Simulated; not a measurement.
# Simulated STM of Cr(110)-(rectangular two-atom cell)-As, hollow site

Aim: Tersoff-Hamann images and vacuum spectra of Cr(110)-(rectangular two-atom cell)-As, hollow site.

Method: plane-wave DFT, PBE, built-in PAW, in the first sound run; inputs show where later runs differ.

Report form: the programs' logs are mostly left out.

### Step 1. Starting point

The cell holds 9 atoms: 8 Cr and 1 As. Its edges and angles: a = 4.073 Å, b = 2.880 Å, c = 25.347 Å, α = 90.0°, β = 90.0°, γ = 90.0°. Vacuum lies along c.

### Step 2. Relaxing the slab

The structure is relaxed first, because levels and dipoles at a surface follow the positions of the outer atoms.

File input.yaml:

```yaml
crystal:
  lattice:
    - [4.0729350596, 0.0, 0.0]
    - [0.0, 2.88, 0.0]
    - [0.0, 0.0, 25.3465862475]
  atoms:
    - { symbol: Cr, position: [0.0, 0.0, 0.3353508799] }
    - { symbol: Cr, position: [0.5, 0.5, 0.3353508799] }
    - { symbol: Cr, position: [0.0, 0.5, 0.4156957243] }
    - { symbol: Cr, position: [0.5, 0.0, 0.4156957243] }
    - { symbol: Cr, position: [0.0, 0.0, 0.4960405688] }
    - { symbol: Cr, position: [0.5, 0.5, 0.4960405688] }
    - { symbol: Cr, position: [0.0, 0.5, 0.5763854133] }
    - { symbol: Cr, position: [0.5, 0.0, 0.5763854133] }
    - { symbol: As, position: [0.84, 0.0, 0.6646491201] }
kpoints:
  mp_grid: { grid: [7, 10, 1] }
hamiltonian:
  xc: pbe
scf:
  occupations: { method: fermi_dirac, width: 0.1 }
  convergence: { dr2_threshold: 1.0e-08 }
efield:
  axis: 3
  dipole_correction: true
  ramp_position: 0.97
  ramp_width: 0.06
relax:
  f_tol: 0.015
  max_steps: 90
  constraints: [{ sites: [0, 1, 2, 3] }]
output:
  write_potential: true
  write_density: true
  volumetric_format: npy
```

Run with:

```
> dft run input.yaml --threads 4 --pin off --max-ram 6144MiB --backend cpu --events-out ev --progress --plain --runs-dir out
```

It took 94 s on 4 threads of Arm Neoverse V2, shared host; peak memory 1 GiB.

This run has no spin polarisation, although Cr can carry a moment.

Step by step:

| step | energy less that of the first step (eV) | largest force component (eV/Å) |
| --- | --- | --- |
| 1 | 0.0000 | 1.9687 |
| 2 | -0.3306 | 0.9326 |
| 3 | -0.4987 | 0.4390 |
| 4 | -0.5930 | 0.2486 |
| 5 | -0.6274 | 0.0623 |
| 6 | -0.6295 | 0.0359 |
| 7 | -0.6301 | 0.0087 |

Forces are held to the 2 operations that the run works with; a distortion that breaks them can't arise in this run.

The atoms that moved most (Å):

| atom | dx | dy | dz | length |
| --- | --- | --- | --- | --- |
| As9 | 0.654 | 0.000 | -0.446 | 0.792 |
| Cr7 | 0.000 | 0.000 | -0.167 | 0.167 |
| Cr5 | 0.001 | 0.000 | -0.064 | 0.064 |
| Cr8 | 0.002 | 0.000 | -0.041 | 0.042 |
| Cr6 | 0.001 | 0.000 | -0.023 | 0.023 |

Numbers from this step:

```
energy at zero smearing        : -31875.0300 eV
work function, upper face      : 5.162 eV
work function, lower face      : 4.882 eV
dipole along the normal        : -0.01817 e·Å
step between the vacuum levels : 0.2804 eV
```

The relaxation took 7 steps and lowered the energy by 0.63 eV; the largest force on the free atoms ends at 0.0087 eV/Å.

The work function of the upper face is 5.16 eV.

### Step 3. Images and spectra

This step: plane-wave DFT, PBE, built-in PAW; Tersoff-Hamann images.

In the Tersoff-Hamann model the current follows the density of the states between the Fermi level and the bias, at the tip's place. That density is a faint tail, so the mesh is dense, empty bands are added and converged tightly, and narrow windows give the spectrum.

File input.yaml:

```yaml
crystal:
  lattice:
    - [4.0729350596, 0.0, 0.0]
    - [0.0, 2.88, 0.0]
    - [0.0, 0.0, 25.3465862475]
  atoms:
    - { symbol: Cr, position: [0.0, 0.0, 0.3353508799] }
    - { symbol: Cr, position: [0.5, 0.5, 0.3353508799] }
    - { symbol: Cr, position: [0.0, 0.5, 0.4156957243] }
    - { symbol: Cr, position: [0.5, 0.0, 0.4156957243] }
    - { symbol: Cr, position: [0.0002031645, 0.0, 0.4935017214] }
    - { symbol: Cr, position: [0.5001652833, 0.5, 0.4951496837] }
    - { symbol: Cr, position: [6.23573e-05, 0.5, 0.5697934239] }
    - { symbol: Cr, position: [0.5005402711, 0.0, 0.5747488491] }
    - { symbol: As, position: [1.0006180829, 0.0, 0.6470578723] }
kpoints:
  mp_grid: { grid: [16, 20, 1] }
hamiltonian:
  xc: pbe
scf:
  occupations: { method: fermi_dirac, width: 0.05 }
  convergence: { dr2_threshold: 1.0e-09 }
  n_extra_bands: 20
efield:
  axis: 3
  dipole_correction: true
  ramp_position: 0.97
  ramp_width: 0.06
output:
  band_densities:
    - { e_range: [-0.1, 0] }
    - { e_range: [-0.5, 0] }
    - { e_range: [-1.0, 0] }
    - { e_range: [0, 0.1] }
    - { e_range: [0, 0.5] }
    - { e_range: [0, 1.0] }
    - { e_range: [-2.0, -1.8] }
    - { e_range: [-1.8, -1.6] }
    - { e_range: [-1.6, -1.4] }
    - { e_range: [-1.4, -1.2] }
    - { e_range: [-1.2, -1.0] }
    - { e_range: [-1.0, -0.8] }
    - { e_range: [-0.8, -0.6] }
    - { e_range: [-0.6, -0.4] }
    - { e_range: [-0.4, -0.2] }
    - { e_range: [-0.2, 0.0] }
    - { e_range: [0.0, 0.2] }
    - { e_range: [0.2, 0.4] }
    - { e_range: [0.4, 0.6] }
    - { e_range: [0.6, 0.8] }
    - { e_range: [0.8, 1.0] }
    - { e_range: [1.0, 1.2] }
    - { e_range: [1.2, 1.4] }
    - { e_range: [1.4, 1.6] }
    - { e_range: [1.6, 1.8] }
    - { e_range: [1.8, 2.0] }
  band_residual_tolerance: 0.0001
  dos: { projected: true, e_range: [-5, 4] }
  write_potential: true
  write_density: true
  volumetric_format: npy
```

It took 2.9 min on 4 threads; peak memory 2.6 GiB; 12 min of CPU time.

This step gave:

```yaml
energy_at_zero_smearing: -31875.0419 eV
work_function_upper_face: 5.178 eV
work_function_lower_face: 4.885 eV
dipole_along_the_normal: -0.01900 e·Å
decay_constant_at_minus_0p1_v: 1.284 Å⁻¹
decay_constant_at_minus_0p5_v: 1.324 Å⁻¹
decay_constant_at_minus_1_v: 1.314 Å⁻¹
decay_constant_at_plus_0p1_v: 1.260 Å⁻¹
decay_constant_at_plus_0p5_v: 1.220 Å⁻¹
decay_constant_at_plus_1_v: 1.191 Å⁻¹
step_between_the_vacuum_levels: 0.2932 eV
```

Tip height over the top atom over a1 and a2. Constant current at the density 1.445e-07 e/Å^3, sample bias +0.1 V.

Values in Å, 12 rows by 16 columns, each cell a mean:
```
4.12 4.11 4.08 4.05 4.00 3.95 3.91 3.87 3.87 3.89 3.93 3.98 4.02 4.06 4.09 4.11
4.11 4.10 4.08 4.04 4.00 3.95 3.90 3.86 3.86 3.88 3.92 3.97 4.02 4.06 4.09 4.11
4.11 4.10 4.07 4.04 3.99 3.94 3.89 3.85 3.84 3.86 3.91 3.96 4.01 4.05 4.09 4.10
4.10 4.09 4.07 4.03 3.98 3.92 3.87 3.83 3.82 3.85 3.89 3.95 4.00 4.05 4.08 4.10
4.10 4.09 4.06 4.02 3.97 3.91 3.86 3.82 3.81 3.84 3.88 3.94 3.99 4.04 4.07 4.09
4.10 4.09 4.06 4.02 3.97 3.91 3.85 3.81 3.80 3.83 3.88 3.94 3.99 4.04 4.07 4.09
4.10 4.09 4.06 4.02 3.97 3.91 3.86 3.82 3.81 3.83 3.88 3.94 3.99 4.04 4.07 4.09
4.10 4.09 4.06 4.03 3.98 3.92 3.87 3.83 3.82 3.84 3.89 3.94 4.00 4.04 4.08 4.10
4.11 4.09 4.07 4.03 3.98 3.93 3.88 3.84 3.83 3.86 3.90 3.95 4.01 4.05 4.08 4.10
4.11 4.10 4.08 4.04 3.99 3.94 3.89 3.86 3.85 3.87 3.91 3.97 4.02 4.06 4.09 4.11
4.11 4.10 4.08 4.05 4.00 3.95 3.90 3.87 3.86 3.88 3.92 3.97 4.02 4.06 4.09 4.11
4.12 4.11 4.08 4.05 4.00 3.95 3.91 3.88 3.87 3.89 3.93 3.98 4.02 4.07 4.10 4.11
```
Columns: a1 from 0 to 0.967; rows upwards: a2 from 0 to 0.95.

Tip height over the top atom over a1 and a2. Constant current at the density 1.781e-06 e/Å^3, sample bias +0.5 V.

Ten even steps from '_' (3.86 Å) to '@' (4.10 Å):
```
@@@@@@@@%%%%##**++++==--::..........::--==++++**##%%%%@@@@@@
@@@@@@@@%%%%##**++====--::..........::--====++**##%%%%@@@@@@
@@@@@@@@%%%%##**++==----::..........::----==++**##%%%%@@@@@@
@@@@@@%%%%####**++==--::::..........::::--==++**####%%%%@@@@
@@@@@@%%%%##****++==--::....______....::--==++****##%%%%@@@@
@@@@%%%%%%##**++++==--::....______....::--==++++**##%%%%%%@@
%%%%%%%%####**++==----::..__________..::::--==++**####%%%%%%
%%%%%%%%####**++==--::::..__________....::--==++**####%%%%%%
%%%%%%%%##****++==--::....__________....::--==++****##%%%%%%
%%%%%%%%##****++==--::....__________....::--==++****####%%%%
%%%%%%%%##****++==--::....__________....::--==++****##%%%%%%
%%%%%%%%####**++==--::::..__________....::--==++**####%%%%%%
%%%%%%%%####**++==----::..__________..::::--==++**####%%%%%%
@@@@%%%%%%##**++++==--::....______....::--==++++**##%%%%%%@@
@@@@@@%%%%##****++==--::....______....::--==++****##%%%%@@@@
@@@@@@%%%%####**++==--::::..........::::--==++**####%%%%@@@@
@@@@@@@@%%%%##**++==----::..........::----==++**##%%%%@@@@@@
@@@@@@@@%%%%##**++====--::..........::--====++**##%%%%@@@@@@
@@@@@@@@%%%%##**++++==--::..........::--==++++**##%%%%@@@@@@
@@@@@@@@%%%%##**++++==--::::......::::--==++++**##%%%%@@@@@@
```
Columns: a1 from 0 to 0.967; rows upwards: a2 from 0 to 0.95.

Tip height over the top atom over a1 and a2. Constant current at the density 5.252e-06 e/Å^3, sample bias +1 V.

Values in Å, 12 rows by 16 columns, each cell a mean:
```
4.11 4.10 4.08 4.05 4.00 3.95 3.91 3.88 3.87 3.89 3.93 3.98 4.02 4.06 4.09 4.11
4.11 4.10 4.07 4.04 4.00 3.95 3.91 3.87 3.87 3.89 3.92 3.97 4.02 4.06 4.09 4.10
4.10 4.09 4.07 4.03 3.99 3.94 3.90 3.87 3.86 3.88 3.92 3.96 4.01 4.05 4.08 4.10
4.09 4.08 4.06 4.02 3.98 3.93 3.89 3.86 3.85 3.87 3.91 3.95 4.00 4.04 4.07 4.09
4.08 4.07 4.05 4.02 3.97 3.93 3.88 3.85 3.84 3.86 3.90 3.95 3.99 4.03 4.06 4.08
4.08 4.07 4.05 4.01 3.97 3.92 3.88 3.85 3.84 3.86 3.90 3.94 3.99 4.03 4.06 4.08
4.08 4.07 4.05 4.02 3.97 3.93 3.88 3.85 3.84 3.86 3.90 3.95 3.99 4.03 4.06 4.08
4.09 4.08 4.06 4.02 3.98 3.93 3.89 3.86 3.85 3.87 3.91 3.95 4.00 4.04 4.07 4.08
4.10 4.09 4.06 4.03 3.99 3.94 3.89 3.86 3.86 3.88 3.91 3.96 4.01 4.05 4.07 4.09
4.10 4.09 4.07 4.04 3.99 3.95 3.90 3.87 3.87 3.88 3.92 3.97 4.01 4.05 4.08 4.10
4.11 4.10 4.08 4.04 4.00 3.95 3.91 3.88 3.87 3.89 3.93 3.97 4.02 4.06 4.09 4.11
4.11 4.10 4.08 4.05 4.00 3.96 3.91 3.88 3.87 3.89 3.93 3.98 4.02 4.06 4.09 4.11
```
Columns: a1 from 0 to 0.967; rows upwards: a2 from 0 to 0.95.

Tip height over the top atom over a1 and a2. Constant current at the density 1.568e-05 e/Å^3, sample bias -0.1 V.

Ten even steps from '_' (1.93 Å) to '@' (2.77 Å):
```
@@@@@@@@@@@@%%%%##****++++==========++++****##%%%%@@@@@@@@@@
@@@@@@@@@@%%%%####****++====------====++****####%%%%@@@@@@@@
@@@@@@@@%%%%%%####**++++====------====++++**####%%%%%%@@@@@@
@@@@@@%%%%%%####****++====----------====++****####%%%%%%@@@@
%%%%%%%%%%####****++++==----::::::----==++++****####%%%%%%%%
%%%%%%%%####****++++==----::::..::::----==++++****####%%%%%%
##########****++++==----::..........::----==++++****########
########****++++====--::....______....::--====++++****######
######******++++==--::::..__________..::::--==++++******####
####******++++====--::....__________....::--====++++******##
######******++++==--::::..__________..::::--==++++******####
########****++++====--::....______....::--====++++****######
##########****++++==----::..........::----==++++****########
%%%%%%%%####****++++==----::::..::::----==++++****####%%%%%%
%%%%%%%%%%####****++++==----::::::----==++++****####%%%%%%%%
@@@@@@%%%%%%####****++====----------====++****####%%%%%%@@@@
@@@@@@@@%%%%%%####**++++====------====++++**####%%%%%%@@@@@@
@@@@@@@@@@%%%%####****++====------====++****####%%%%@@@@@@@@
@@@@@@@@@@@@%%%%##****++++==========++++****##%%%%@@@@@@@@@@
@@@@@@@@@@@@%%%%####**++++==========++++**####%%%%@@@@@@@@@@
```
Columns: a1 from 0 to 0.967; rows upwards: a2 from 0 to 0.95.

Density over a1 and a2. Constant height 4 Å over the top atom, sample bias +0.5 V.

Values in units of 1e-6 e/Å³, 12 rows by 16 columns, each cell a mean:
```
2.3 2.3 2.1 2.0 1.8 1.6 1.5 1.4 1.4 1.5 1.6 1.7 1.9 2.1 2.2 2.3
2.3 2.2 2.1 2.0 1.8 1.6 1.5 1.4 1.4 1.4 1.5 1.7 1.9 2.0 2.2 2.3
2.2 2.2 2.1 1.9 1.7 1.6 1.5 1.4 1.4 1.4 1.5 1.7 1.8 2.0 2.1 2.2
2.2 2.1 2.0 1.9 1.7 1.6 1.4 1.4 1.3 1.4 1.5 1.6 1.8 1.9 2.1 2.2
2.1 2.1 2.0 1.8 1.7 1.5 1.4 1.3 1.3 1.4 1.5 1.6 1.7 1.9 2.0 2.1
2.1 2.1 2.0 1.8 1.7 1.5 1.4 1.3 1.3 1.4 1.4 1.6 1.7 1.9 2.0 2.1
2.1 2.1 2.0 1.8 1.7 1.5 1.4 1.3 1.3 1.4 1.5 1.6 1.7 1.9 2.0 2.1
2.2 2.1 2.0 1.9 1.7 1.5 1.4 1.3 1.3 1.4 1.5 1.6 1.8 1.9 2.1 2.1
2.2 2.2 2.0 1.9 1.7 1.6 1.4 1.4 1.4 1.4 1.5 1.6 1.8 2.0 2.1 2.2
2.3 2.2 2.1 1.9 1.8 1.6 1.5 1.4 1.4 1.4 1.5 1.7 1.8 2.0 2.1 2.2
2.3 2.2 2.1 2.0 1.8 1.6 1.5 1.4 1.4 1.4 1.6 1.7 1.9 2.0 2.2 2.3
2.3 2.3 2.1 2.0 1.8 1.6 1.5 1.4 1.4 1.5 1.6 1.7 1.9 2.1 2.2 2.3
```
Columns: a1 from 0 to 0.967; rows upwards: a2 from 0 to 0.95.

Table of local density of states 4 A over the top atom by energy, zero at the Fermi level; values in e/(Å³ eV):

| energy (eV) | mean over the cell | over As (atom 9) | over Cr (atom 7) |
| --- | --- | --- | --- |
| -1.90 | 4.2e-6 | 6.7e-6 | 4.7e-6 |
| -1.70 | 6.0e-6 | 8.0e-6 | 7.7e-6 |
| -1.50 | 1.7e-5 | 2.0e-5 | 2.0e-5 |
| -1.30 | 1.3e-5 | 1.6e-5 | 1.5e-5 |
| -1.10 | 1.3e-5 | 1.7e-5 | 1.5e-5 |
| -0.90 | 1.4e-5 | 1.8e-5 | 1.8e-5 |
| -0.70 | 5.3e-6 | 7.3e-6 | 6.6e-6 |
| -0.50 | 7.5e-6 | 9.8e-6 | 9.5e-6 |
| -0.30 | 4.8e-6 | 6.5e-6 | 6.0e-6 |
| -0.10 | 4.0e-6 | 5.4e-6 | 4.6e-6 |
| -0.05 | 3.4e-6 | 4.3e-6 | 3.9e-6 |
| 0.05 | 1.4e-6 | 1.7e-6 | 1.9e-6 |
| 0.10 | 1.6e-6 | 1.9e-6 | 2.0e-6 |
| 0.30 | 5.4e-6 | 6.2e-6 | 6.2e-6 |
| 0.50 | 5.1e-6 | 5.9e-6 | 6.4e-6 |
| 0.70 | 6.9e-6 | 8.3e-6 | 8.5e-6 |
| 0.90 | 7.4e-6 | 8.7e-6 | 9.1e-6 |
| 1.10 | 7.4e-6 | 8.6e-6 | 8.3e-6 |
| 1.30 | 1.1e-5 | 1.1e-5 | 1.3e-5 |
| 1.50 | 2.2e-5 | 2.2e-5 | 2.5e-5 |
| 1.70 | 3.0e-5 | 3.0e-5 | 3.0e-5 |
| 1.90 | 4.4e-5 | 4.6e-5 | 4.6e-5 |

States from -0.5 to 0 eV. Table of planar mean of the window's density by height over the top atom:

| height over the top atom (Å) | planar mean of the window's density (e/Å³) |
| --- | --- |
| 1.50 | 0.00171 |
| 1.75 | 9.1e-4 |
| 2.00 | 4.7e-4 |
| 2.25 | 2.5e-4 |
| 2.50 | 1.3e-4 |
| 2.75 | 6.6e-5 |
| 3.00 | 3.4e-5 |
| 3.25 | 1.8e-5 |
| 3.50 | 9.1e-6 |
| 3.75 | 4.7e-6 |
| 4.00 | 2.4e-6 |
| 4.25 | 1.2e-6 |
| 4.50 | 6.4e-7 |
| 4.75 | 3.3e-7 |
| 5.00 | 1.7e-7 |
| 5.25 | 8.8e-8 |
| 5.50 | 4.6e-8 |
| 5.75 | 2.4e-8 |
| 6.00 | 1.2e-8 |
| 6.25 | 6.4e-9 |
| 6.50 | 3.3e-9 |
| 6.75 | 1.7e-9 |
| 7.00 | 8.8e-10 |

Projected DOS per atom over height of the atomic layer and energy from the Fermi level. Layers: Cr2 Cr2 Cr2 Cr2 As from below.

Ten even steps from '0' (0.13 states/eV) to '9' (3.03 states/eV), each cell a mean:
```
23331
55541
78981
99770
78760
65440
52220
31130
51131
62232
84472
54553
55552
57742
13321
23331
34331
14432
13321
02211
00012
00000
```
Columns: height of the atomic layer (Å) from 8.5 to 16.4; rows upwards: energy from the Fermi level (eV) from -4.97 to 2.31.

Band density in the ca plane at fractional y = 0.000, with atoms of Cr and As within 0.2 Å of it.

Ten steps, logarithmic in the rise over the least value, from '0' (0.00 Å⁻³) to '9' (0.15 Å⁻³), each cell a mean:
```
46898421112246763111111211221111111111111111
44555322111224532122212222221111111111111111
34433222322222321123322222211111111111111111
33332223553222211236633222111111111111111111
23322235775322112479975321111111111111111111
22222236886322112589985321111111111111111111
33332234664222112357754322111111111111111111
33332223332222221124422222211111111111111111
34443222221223432122222222221111111111111111
45676421112235642111111222221111111111111111
46898521112347874111111110221111111111111111
```
Columns run along c (16.0 Å, from fractional 0.30 to 0.93 of the cell), rows up along a (4.1 Å). Atoms in or near the plane, at fractional coordinates: Cr at (0.34, 0.00), Cr at (0.42, 0.50), Cr at (0.49, 0.00), Cr at (0.57, 0.50), As at (0.65, 0.00).

Band density in the ca plane at fractional y = 0.000, with atoms of Cr and As within 0.2 Å of it.

Ten steps, logarithmic in the rise over the least value, from '0' (-0.12 × 1e-1 Å⁻³) to '9' (7.47 × 1e-1 Å⁻³), each cell a mean:
```
45787422222336753222222322333222222222222222
44555322222224432222223344432222222222222222
34443222332223322233333344332222222222222222
34433333443222222335544333322222222222222222
33333335775322222479975432222222222222222222
33333345775322222589985432222222222222222222
33433334664322222357754333222222222222222222
34433223332222222234433333322222222222222222
34443222222223332223323344432222222222222222
45676422222235643222223333433222222222222222
35898432222346763222222220333222222222222222
```
Columns run along c (16.0 Å, from fractional 0.30 to 0.93 of the cell), rows up along a (4.1 Å). Atoms in or near the plane, at fractional coordinates: Cr at (0.34, 0.00), Cr at (0.42, 0.50), Cr at (0.49, 0.00), Cr at (0.57, 0.50), As at (0.65, 0.00).

[end of part 1 of 2]

[Logs are printed without paths, hosts, clocks, repeated set-up lines and the standing remarks that a program may print on its own settings, such as how far it seeks lower states.]

[Hosts, paths, dates, database ids (printed as entryN), source tags and the programs' standing remarks are cut or masked in the printed files.]
